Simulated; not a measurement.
**GeCl2 (model cell, started as rutile): following an unstable mode**

Wanted: the energy along a soft mode of GeCl2 (model cell, started as rutile) and the structure at the end.

Main program and level: unnamed code; DFT r2SCAN, scalar-relativistic, plane waves, PAW.

The structure was built from a prototype and need not be the compound's stable phase.

### Step 1. Starting point

The structure is tetragonal, space group P4_2/mnm (No. 136). Conventional cell: a = 6.321 Å, b = 6.321 Å, c = 3.945 Å, α = 90.00°, β = 90.00°, γ = 90.00°. Nearest to Ge lie 6 Cl at 2.67 Å. Nearest to Cl lie 3 Ge at 2.67 Å. Farther neighbours and most contacts between anions are not listed.

### Step 2. Phonons on a q mesh

The cell comes from relaxations at this level that are not shown. The mesh has a single point along some directions, so zone-edge points there are not solved. Linear response on a 1×1×2 q mesh gives force constants as far as a supercell of that size would, and the tensors from the zone-centre run are typed in so that the long-range dipole term is interpolated apart.

The input, input.yaml:

```yaml
crystal:
  lattice:
    - [6.3207850091, 0.0, 0.0]
    - [0.0, 6.3207850091, 0.0]
    - [0.0, 0.0, 3.9452370847]
  atoms:
    - { symbol: Ge, position: [0.0, 0.0, 0.0] }
    - { symbol: Ge, position: [0.5, 0.5, 0.5] }
    - { symbol: Cl, position: [0.2986439101, 0.2986439101, 0.0] }
    - { symbol: Cl, position: [0.7013560899, 0.7013560899, 0.0] }
    - { symbol: Cl, position: [0.7986439101, 0.2013560899, 0.5] }
    - { symbol: Cl, position: [0.2013560899, 0.7986439101, 0.5] }
kpoints:
  mp_grid: { grid: [4, 4, 8] }
hamiltonian:
  xc: r2scan
scf:
  occupations: { method: fixed }
output:
  eigenvalues: true
phonons:
  method: dfpt
  qmesh: [1, 1, 2]
  temperatures: { t_max: 1000, t_step: 50 }
  qpath:
    path:
      - [[0.0, 0.0, 0.0], [0.0, 0.5, 0.0], [0.5, 0.5, 0.0], [0.0, 0.0, 0.0], [0.0, 0.0, 0.5], [0.0, 0.5, 0.5], [0.5, 0.5, 0.5], [0.0, 0.0, 0.5]]
      - [[0.0, 0.5, 0.0], [0.0, 0.5, 0.5]]
      - [[0.5, 0.5, 0.0], [0.5, 0.5, 0.5]]
    npoints: 10
  non_analytic_term:
    high_frequency_dielectric_tensor: [[5.5075, 0.0, 0.0], [0.0, 5.5075, 0.0], [0.0, 0.0, 5.1782]]
    born_effective_charges:
      - { species: Ge, tensor: [[4.0385, 0.7144, 0.0], [0.7144, 4.0385, 0.0], [0.0, 0.0, 4.1972]] }
      - { species: Ge, tensor: [[4.0385, -0.7144, 0.0], [-0.7144, 4.0385, 0.0], [0.0, 0.0, 4.1972]] }
      - { species: Cl, tensor: [[-2.0193, -1.7481, 0.0], [-1.7481, -2.0193, 0.0], [0.0, 0.0, -2.0986]] }
      - { species: Cl, tensor: [[-2.0193, -1.7481, 0.0], [-1.7481, -2.0193, 0.0], [0.0, 0.0, -2.0986]] }
      - { species: Cl, tensor: [[-2.0193, 1.7481, 0.0], [1.7481, -2.0193, 0.0], [0.0, 0.0, -2.0986]] }
      - { species: Cl, tensor: [[-2.0193, 1.7481, 0.0], [1.7481, -2.0193, 0.0], [0.0, 0.0, -2.0986]] }
    source: "zone-centre run at this cell"
```

Run with:

```bash
dft run input.yaml --threads 8 --pin off --max-ram 14336MiB --backend cpu --events-out ev --progress --plain --runs-dir out
```

Numbers of over 12 decimals in the logs are rounded to 6 here.

Output:

```text
Warning: phonons: the dynamical matrix that this run interpolates holds no multipole term above the dipole-dipole one, and a site of this crystal is no centre of inversion, so its interpolated transverse optical and acoustic branches and sound speeds can stay off near Gamma, and the density of states and the thermodynamics with them. What a run solves at a wave vector of phonons.qpoints, Gamma apart, where the deck admits one, is free of this, and under fd what a larger phonons.supercell samples
Engine: dft, aarch64-unknown-linux-gnu
Pseudopotentials: kind: paw
Pseudopotential: Ge, paw, valence charge 14, recommended cutoff 500 eV (meta_gga), Ge.paw
Pseudopotential: Cl, paw, valence charge 7, recommended cutoff 500 eV (meta_gga), Cl.paw
Functional definition: r2SCAN
  parameter k0 = 0.174
  parameter k1 = 0.065
  parameter a1 = 4.9479
  exchange = r2scan_x(k0 = k0, k1 = k1, a1 = a1)
  correlation = r2scan_c
Crystal: 6 atoms, lattice volume = 157.621 Å³
Basis set: ecut = 500 eV, 4059 PW (Γ), exchange–correlation on 240×240×150 points (125 copies of the dense FFT grid, shifted against one another)
Bands: 34, of which v1, the nominal top of the filled ones, is band 28 counted from 1 (27 counted from 0)
Symmetry: 16 space group operations
k-points: 68 of 128 (irreducible under 1 space group operation, time reversal used)
Non-local potential: Ge, projectors of the file, l = 0: 2, l = 1: 2, l = 2: 3, l = 3: 1
Non-local potential: Cl, projectors of the file, l = 0: 2, l = 1: 2, l = 2: 2
PAW form: soft (Blöchl's): semilocal exchange-correlation on the pseudo side does not see the compensation charge
PAW frozen core: Ge, regenerated for the run's functional (the file was generated under x = pbe(κ = 0.804, μ = 0.219515), c = pbe(β = 0.066725))
PAW frozen core: Cl, regenerated for the run's functional (the file was generated under x = pbe(κ = 0.804, μ = 0.219515), c = pbe(β = 0.066725))
PAW one-centre angular grid: Ge, 590 points (default); XC on 160 Gauss nodes
PAW one-centre angular grid: Cl, 302 points (default); XC on 160 Gauss nodes
Initial density: superposition of atomic densities (neutral atoms: chi_scale 0, normalization atom), corrected by the library's trained network
Initial wavefunctions: pseudopotential atomic-orbital guess
Functional: x = r2scan, c = r2scan; τ floored in thin density (d = 2e-4 eV/Å³)
SCF iter   1: F=—  HF=-12944.699734 eV  |F-HF|=—  |Δ(HF+E_count)|=         —  Δρ=4.69e-3  dr2=1.73e-2  dr2_τ=7.53e-3  ethr=1.77e-3  ⟨swp⟩=5.0  Hψ=8247  notcnv=0  defer=263
preconditioner: auto → Resta (q_TF=auto, 2.296 Å⁻¹)  ε∞=3.9  [insulator: Δε(μ)=2.165 eV  Ē_g=10.417 eV  n_scr=38 (ndim 8)  ℏωp=17.7 eV  f_vac=0.105  ε∞_Penn≈3.9]
SCF iter   2: F=—  HF=-12944.716385 eV  |F-HF|=—  |Δ(HF+E_count)|=   1.67e-2  Δρ=2.30e-3  dr2=6.37e-3  dr2_τ=1.29e-4  ethr=3.09e-5  ⟨swp⟩=2.0  Hψ=4904  notcnv=0  defer=266
SCF iter   3: F=—  HF=-12944.716246 eV  |F-HF|=—  |Δ(HF+E_count)|=   1.40e-4  Δρ=1.01e-3  dr2=1.31e-3  dr2_τ=2.81e-5  ethr=1.14e-5  ⟨swp⟩=2.3  Hψ=2703  notcnv=0  defer=270
SCF iter   4: F=—  HF=-12944.716270 eV  |F-HF|=—  |Δ(HF+E_count)|=   2.39e-5  Δρ=1.27e-4  dr2=1.60e-5  dr2_τ=1.01e-6  ethr=2.34e-6  ⟨swp⟩=2.0  Hψ=3286  notcnv=0  defer=270
SCF iter   5: F=—  HF=-12944.716282 eV  |F-HF|=—  |Δ(HF+E_count)|=   1.30e-5  Δρ=3.16e-5  dr2=2.93e-6  dr2_τ=3.71e-7  ethr=2.86e-8  ⟨swp⟩=2.0  Hψ=3420  notcnv=0  defer=116
SCF iter   6: F=—  HF=-12944.716356 eV  |F-HF|=—  |Δ(HF+E_count)|=   7.38e-5  Δρ=8.22e-6  dr2=2.28e-7  dr2_τ=2.92e-9  ethr=5.24e-9  ⟨swp⟩=2.0  Hψ=3149  notcnv=0  defer=116
SCF iter   7: F=—  HF=-12944.716356 eV  |F-HF|=—  |Δ(HF+E_count)|=   1.53e-7  Δρ=2.39e-6  dr2=1.45e-8  dr2_τ=3.23e-10  ethr=4.08e-10  ⟨swp⟩=2.0  Hψ=4100  notcnv=0  defer=116
SCF iter   8: F=—  HF=-12944.716356 eV  |F-HF|=—  |Δ(HF+E_count)|=   1.43e-8  Δρ=4.52e-7  dr2=3.51e-10  dr2_τ=1.30e-11  ethr=2.59e-11  ⟨swp⟩=2.0  Hψ=4100  notcnv=0  defer=116
SCF iter   9: F=—  HF=-12944.716356 eV  |F-HF|=—  |Δ(HF+E_count)|=  6.15e-10  Δρ=8.68e-8  dr2=1.53e-11  dr2_τ=8.31e-13  ethr=1.00e-12  ⟨swp⟩=2.0  Hψ=4100  notcnv=0  defer=116
SCF iter  10: F=-12944.716356 eV  HF=-12944.716356 eV  |F-HF|=0.00e0  |Δ(HF+E_count)|=  1.82e-11  Δρ=1.78e-8  dr2=6.40e-13  dr2_τ=2.72e-14  ethr=1.00e-12  ⟨swp⟩=11.5  Hψ=12102  notcnv=0
SCF 1 converged in 10 iterations: F = -12944.716356 eV  dr2 = 6.40e-13
  greatest PAW one-centre occupation: 0.998 electrons in one spin orbital (limit 2), on the Ge atom at site 0 (counted from 0), in its partial waves of l = 2
DFPT response loops at Γ: preconditioner auto → Resta (q_TF=auto, 2.296 Å⁻¹)  ε∞=5.2 (no band partly filled); β = 1.00, the filter's whole step (`scf.mixing.beta` (0.50) is not read by the response loops at its default; to damp them type it under 1.00, their step now; it binds the ground state too); Broyden in place of MSR1
NSCF: frozen V_eff on 30 k-points
NSCF: frozen V_eff on 100 k-points
DFPT response loops at q = (0, 0, -0.5) (fractional): mixed as the last ones told, above
SCF converged after 10 iterations
Free energy (F): -12944.716356 eV
Harris-Foulkes:  -12944.716356 eV  (|F-HF|=0.00e0)
Internal energy: -12944.716356 eV  (E = F + TS)
E sigma→0 (E₀):  -12944.716356 eV
Fermi energy:    3.298500 eV
--- Per-component energies (eV) ---
  E_band       = -545.813616
  E_kinetic    = 855.329851
  E_local      = -6642.206700  (includes V_loc(G=0)·N_el)
  E_nonlocal   = 937.986384
  E_hartree    = 2768.162021
  E_xc         = -551.045601
  E_vxc        = -669.939449  (∫ρ·V_xc dr)
  E_paw        = -6716.527123  (= ΣΔE_a)
  E_vpaw       = -599.493011  (= ΣTr[D̂ρ^β])
  E_aug_tail   = 0.000175  (compensation charges beyond the density's cutoff)
  E_vtau       = 36.185113  (kinetic-family band-sum trace: ∫τ·v_τ [+ j·A + Jᵃ·Aᵃ] dr)
  E_ewald      = -3593.698206
  E_core_change = -2.717159  (= ΣΔE_core)
  E_smearing   = -0.000000  (= −TS)
  E_closure    = -0.000000  (closes the sum)
  Σ components = -12944.716356   (vs F -12944.716356, Δ=0.00e0)
--- Band table (eV; the first three rows and the last of 68) ---
  k-point 0: bands = [... 24 lower, 1.2201, 1.2201, 1.6245, 3.1542, 5.6757, 5.6757, 6.3360, 8.2225, ... 2 higher]
  k-point 1: bands = [... 24 lower, 1.2006, 1.2006, 1.5628, 3.2864, 6.0615, 6.0615, 6.3477, 8.2420, ... 2 higher]
  k-point 2: bands = [... 24 lower, 1.0870, 1.3776, 1.5784, 3.2985, 6.5984, 6.8032, 6.8032, 8.2779, ... 2 higher]
  k-point 67: bands = [... 24 lower, 1.0435, 1.0435, 1.7832, 1.7832, 7.4029, 7.4029, 7.6137, 7.6137, ... 2 higher]
--- Phonons (Γ-DFPT): 4 representative perturbations + reference, on 68 of 128 k-points (Σ response iterations 29) ---
  k mesh reduced under 1 symmetry operation, with k and −k counted as one. Each operation leaves every solved perturbation unchanged. A smaller set is not considered because the functional reads the kinetic-energy density
  ASR residual: 1.314e-4 → 0.000e0 eV/Å²; symmetrization residual: 2.435e-5 eV/Å²
  ASR residual per site (eV/Å²): 1.31e-4 1.31e-4 1.38e-5 1.38e-5 1.38e-5 1.38e-5
  Γ frequencies (cm⁻¹): -100.87 -100.87 -98.53 -19.14 0.00 0.00 0.00 16.50 70.51 77.90 77.90 106.97 150.37 150.37 177.68 177.68 199.12 246.93
--- Phonons (arbitrary-q DFPT): 2 irreducible q on the 1×1×2 mesh ---
  q = [0.0000, 0.0000, 0.0000] (star 1, of the zone-centre solve; hermiticity 1.33e-5, symmetrization 3.36e-8): -100.87 -100.87 -98.53 -19.14 0.00 0.00 0.00 16.50 70.51 77.90 77.90 106.97 150.37 150.37 177.68 177.68 199.12 246.93
  q = [0.0000, 0.0000, -0.5000] (star 1, 4 solved perturbations in 170 linear systems a pass and spin channel, the states on 50 of 128 k-point pairs; hermiticity 1.68e-6, symmetrization 1.70e-12): -104.71 -104.71 64.15 64.15 76.17 76.17 79.47 79.47 84.11 84.11 123.56 123.56 136.92 136.92 141.84 141.84 209.56 209.56
  sum rule: each row above includes the acoustic sum rule's correction from the zone centre's row sums; it moved no ω² by more than (0.73 cm⁻¹)²
  mesh force constants: q→R imaginary residual 0.00e0; ASR residual 1.314e-4 → 0.000e0 eV/Å²; symmetrization residual 1.998e-15 eV/Å²
  interpolated dispersion: 94 rows × 18 modes
  density of states and harmonic sums: on the 10×10×16 q-mesh, interpolated from the force constants of a 1×1×2 supercell (with the dipole–dipole term of supplied tensors)
  largest difference from the sums on the solved wave vectors: F 4.05e-1 eV, S 5.71e-4 and C_V 1.65e-4 eV/K
  zero-point energy: 0.110428 eV/cell   skipped modes (ω ≤ 0): 501, of them read as no rigid motion or as one in doubt: 498 (2.582e0 modes/cell left out, lowest -104.71 cm⁻¹)   left out of the sums: 1.44e-1 of the cell's modes: C_V's classical limit lies that fraction below 3 k_B per atom; for a crystal, a wire or a layer, F and S can be off by more, and a phonons.interpolated_qmesh denser along its periods is the remedy for the sampling
```

It took 4.8 min on 8 threads of Arm Neoverse N1, shared host; peak memory 3.6 GiB; 37 min of CPU time.

In the SCF lines HF is the Harris–Foulkes energy and dr2 the Hartree energy of the density residual, in eV; the loop may stop once dr2 is under the threshold and the program's other checks hold. Hψ counts applications of the Hamiltonian.

Numbers from this step:

| Property | Result |
| --- | --- |
| gap on the k-mesh | 2.197 eV |
| volume per atom | 26.27 Å³ |
| sum-rule residual before enforcement | 1.31e-4 eV/Å² |
| point group | 4/mmm |
| highest optical mode at the zone centre (no LO-TO term) | 246.9 cm⁻¹ |
| lowest optical zone-centre mode | -100.9 cm⁻¹ |
| lowest mode on the q mesh (acoustic modes at Γ apart) | -104.7 cm⁻¹ |
| highest frequency at a solved wavevector (no LO-TO term at Γ) | 246.9 cm⁻¹ |

Frequencies (cm⁻¹) solved at each irreducible wavevector; negative means imaginary. Frequencies by wavevector, by row:

| q in reciprocal lattice units | star | mode 1 | mode 2 | mode 3 | mode 4 | mode 16 | mode 17 | mode 18 |
| --- | --- | --- | --- | --- | --- | --- | --- | --- |
| 0 0 0 | 1 | -100.9 | -100.9 | -98.5 | -19.1 | 177.7 | 199.1 | 246.9 |
| 0 0 -0.5 | 1 | -104.7 | -104.7 | 64.2 | 64.2 | 141.8 | 209.6 | 209.6 |

Symmetry leaves 2 wavevectors to solve. The lowest mode among them, the acoustic zeros apart, lies at q = (0, 0, -0.5) and is imaginary, 104.7i cm⁻¹, so the energy falls along it.

### Step 3. The mode frozen in, largest atomic shift 0 Å

The mode followed lies at q = (0, 0, -0.5) with frequency 104.7i cm⁻¹ and is 2-fold degenerate, the softest among the wavevectors solved. At small amplitude the distorted cell has space group no. 63 by a symmetry search on the positions. The undistorted cell that holds it gives the zero of energy on the same k mesh.

System of this step: GeCl2 (model cell, started as rutile). It takes space group P4_2/mnm (No. 136, tetragonal). The conventional cell has a = 6.321 Å, b = 6.321 Å, c = 3.945 Å, α = 90.00°, β = 90.00°, γ = 90.00°. Ge has 6 Cl at 2.67 Å nearest. Cl has 3 Ge at 2.67 Å nearest. Farther neighbours and most contacts between anions are not listed.

The input, input.yaml:

```yaml
crystal:
  lattice:
    - [6.3207850091, 0.0, 0.0]
    - [0.0, 6.3207850091, 0.0]
    - [0.0, 0.0, 7.8904741693]
  atoms:
    - { symbol: Ge, position: [0.0, 0.0, 0.0] }
    - { symbol: Ge, position: [0.0, 0.0, 0.5] }
    - { symbol: Ge, position: [0.5, 0.5, 0.25] }
    - { symbol: Ge, position: [0.5, 0.5, 0.75] }
    - { symbol: Cl, position: [0.2986439101, 0.2986439101, 0.0] }
    - { symbol: Cl, position: [0.2986439101, 0.2986439101, 0.5] }
    - { symbol: Cl, position: [0.7013560899, 0.7013560899, 0.0] }
    - { symbol: Cl, position: [0.7013560899, 0.7013560899, 0.5] }
    - { symbol: Cl, position: [0.7986439101, 0.2013560899, 0.25] }
    - { symbol: Cl, position: [0.7986439101, 0.2013560899, 0.75] }
    - { symbol: Cl, position: [0.2013560899, 0.7986439101, 0.25] }
    - { symbol: Cl, position: [0.2013560899, 0.7986439101, 0.75] }
kpoints:
  mp_grid: { grid: [4, 4, 4] }
hamiltonian:
  xc: r2scan
scf:
  occupations: { method: gaussian, width: 0.02 }
output:
  forces: true
  stress: true
  eigenvalues: true
```

Output:

```text
[...]
Crystal: 12 atoms, lattice volume = 315.243 Å³
Basis set: ecut = 500 eV, 8073 PW (Γ), exchange–correlation on 192×192×240 points (64 copies of the dense FFT grid, shifted against one another)
Bands: 68, of which v1, the nominal top of the filled ones, is band 56 counted from 1 (55 counted from 0)
Symmetry: 32 space group operations
[...]
k-points: 18 of 64
[...]
k-point 0: bands = [... 52 lower, 1.6245, 2.3669, 2.3669, 3.1542, 5.6757, 5.6757, 6.3360, 7.5542, ... 5 higher]
  k-point 1: bands = [... 52 lower, 1.5628, 1.9151, 2.9113, 3.2864, 6.0615, 6.0615, 6.3477, 7.1592, ... 5 higher]
  k-point 2: bands = [... 52 lower, 1.5784, 1.5784, 3.2985, 3.2985, 6.5984, 6.5984, 6.8032, 6.8032, ... 5 higher]
  k-point 17: bands = [... 52 lower, 2.1826, 2.1826, 2.1826, 2.1826, 7.1466, 7.1466, 7.1466, 7.1466, ... 5 higher]
[key lines of the parts left out:]
SCF converged after 7 iterations
Free energy (F): -25889.432713 eV
Fermi energy:    4.396802 eV
P = ⅓ Tr σ = 0.0017 GPa (0.017 kbar)
```

Wall time 11 s (8 threads); peak memory 2.1 GiB.

This step gave:

```yaml
pressure: 0.001652 GPa
energy_from_the_undistorted_cell: 0 meV/atom
```

At this level the gap is 2.20 eV on the k-mesh of the self-consistent run, which can miss the band edges.

### Step 4. The mode frozen in, largest atomic shift 0.22 Å

The atoms are moved along the unstable eigenvector, the largest shift by 0.22 Å, with the cell fixed.

The input, input.yaml:

```yaml
crystal:
  lattice:
    - [6.3207850091, 0.0, 0.0]
    - [0.0, 6.3207850091, 0.0]
    - [0.0, 0.0, 7.8904741693]
  atoms:
    - { symbol: Ge, position: [-0.0199643168, 0.0199643168, 0.0] }
    - { symbol: Ge, position: [0.0199643168, -0.0199643168, 0.5] }
    - { symbol: Ge, position: [0.5, 0.5, 0.25] }
    - { symbol: Ge, position: [0.5, 0.5, 0.75] }
    - { symbol: Cl, position: [0.2912939016, 0.3059939186, 0.0] }
    - { symbol: Cl, position: [0.3059939186, 0.2912939016, 0.5] }
    - { symbol: Cl, position: [0.6940060814, 0.7087060984, 0.0] }
    - { symbol: Cl, position: [0.7087060984, 0.6940060814, 0.5] }
    - { symbol: Cl, position: [0.7986439101, 0.2013560899, 0.2221182789] }
    - { symbol: Cl, position: [0.7986439101, 0.2013560899, 0.7778817211] }
    - { symbol: Cl, position: [0.2013560899, 0.7986439101, 0.2778817211] }
    - { symbol: Cl, position: [0.2013560899, 0.7986439101, 0.7221182789] }
kpoints:
  mp_grid: { grid: [4, 4, 4] }
hamiltonian:
  xc: r2scan
scf:
  occupations: { method: gaussian, width: 0.02 }
output:
  forces: true
  stress: true
  eigenvalues: true
```

Output:

```text
[...]
Crystal: 12 atoms, lattice volume = 315.243 Å³
Basis set: ecut = 500 eV, 8073 PW (Γ), exchange–correlation on 192×192×240 points (64 copies of the dense FFT grid, shifted against one another)
Bands: 68, of which v1, the nominal top of the filled ones, is band 56 counted from 1 (55 counted from 0)
Symmetry: 8 space group operations
[...]
k-points: 21 of 64
[...]
k-point 0: bands = [... 52 lower, 1.5672, 2.2158, 2.3285, 3.2737, 5.6723, 6.0137, 6.2399, 7.5072, ... 5 higher]
  k-point 1: bands = [... 52 lower, 1.5130, 1.8290, 2.8714, 3.3723, 6.0634, 6.2494, 6.2665, 7.3905, ... 5 higher]
  k-point 2: bands = [... 52 lower, 1.5448, 1.5448, 3.3188, 3.3188, 6.3975, 6.3975, 6.8225, 6.8225, ... 5 higher]
  k-point 20: bands = [... 52 lower, 2.1232, 2.1232, 2.2621, 2.2621, 7.0037, 7.0037, 7.1851, 7.1851, ... 5 higher]
[key lines of the parts left out:]
SCF converged after 7 iterations
Free energy (F): -25889.535725 eV
Fermi energy:    4.465193 eV
P = ⅓ Tr σ = 1.0178 GPa (10.178 kbar)
```

It took 13 s on 8 threads; peak memory 2.2 GiB; 99 s of CPU time.

This step gave:

| Property | Result |
| --- | --- |
| pressure | 1.018 GPa |
| gap on the k-mesh | 2.186 eV |
| energy from the undistorted cell | -8.584 meV/atom |

The energy, extrapolated to zero smearing, is -8.58 meV/atom against the undistorted cell.

The run ends at a pressure of 1.02 GPa, with forces up to 0.24 eV/Å.

### Step 5. Energy along the mode, all amplitudes (two of the runs are shown above)

An imaginary frequency means negative curvature, so the energy should fall and then rise again as anharmonic terms take over.

Numbers from this step:

| Property | Result |
| --- | --- |
| depth at the lowest point sampled | 8.584 meV/atom |
| largest atomic shift at that point | 0.22 Å |

Table of energy from the parent by largest atomic shift:

```csv
largest atomic shift (Å),energy from the parent (meV/atom)
0.000,0
0.040,-0.659
0.080,-2.47
0.140,-6.25
0.220,-8.58
0.320,7.71
```

Displacement at unit largest shift by atom:

```csv
atom,x (Å),y (Å),z (Å),size
Ge1,-0.57,0.57,0.00,0.81
Ge2,0.57,-0.57,0.00,0.81
Ge3,0.00,0.00,0.00,0.00
Ge4,0.00,0.00,0.00,0.00
Cl5,-0.21,0.21,0.00,0.30
Cl6,0.21,-0.21,0.00,0.30
Cl7,-0.21,0.21,0.00,0.30
Cl8,0.21,-0.21,0.00,0.30
Cl9,0.00,0.00,-1.00,1.00
Cl10,0.00,0.00,1.00,1.00
Cl11,0.00,0.00,1.00,1.00
Cl12,0.00,0.00,-1.00,1.00
```

The lowest of the steps tried is at 0.22 Å, 8.58 meV/atom below the parent; the bottom of the well need not coincide with a step.

(Continued in part 2 of 2.)

[Logs are printed without paths, hosts, clocks, repeated set-up lines and the standing remarks that a program may print on its own settings, such as how far it seeks lower states.]

[Hosts, paths, dates, database ids (printed as entryN), source tags and the programs' standing remarks are cut or masked in the printed files.]
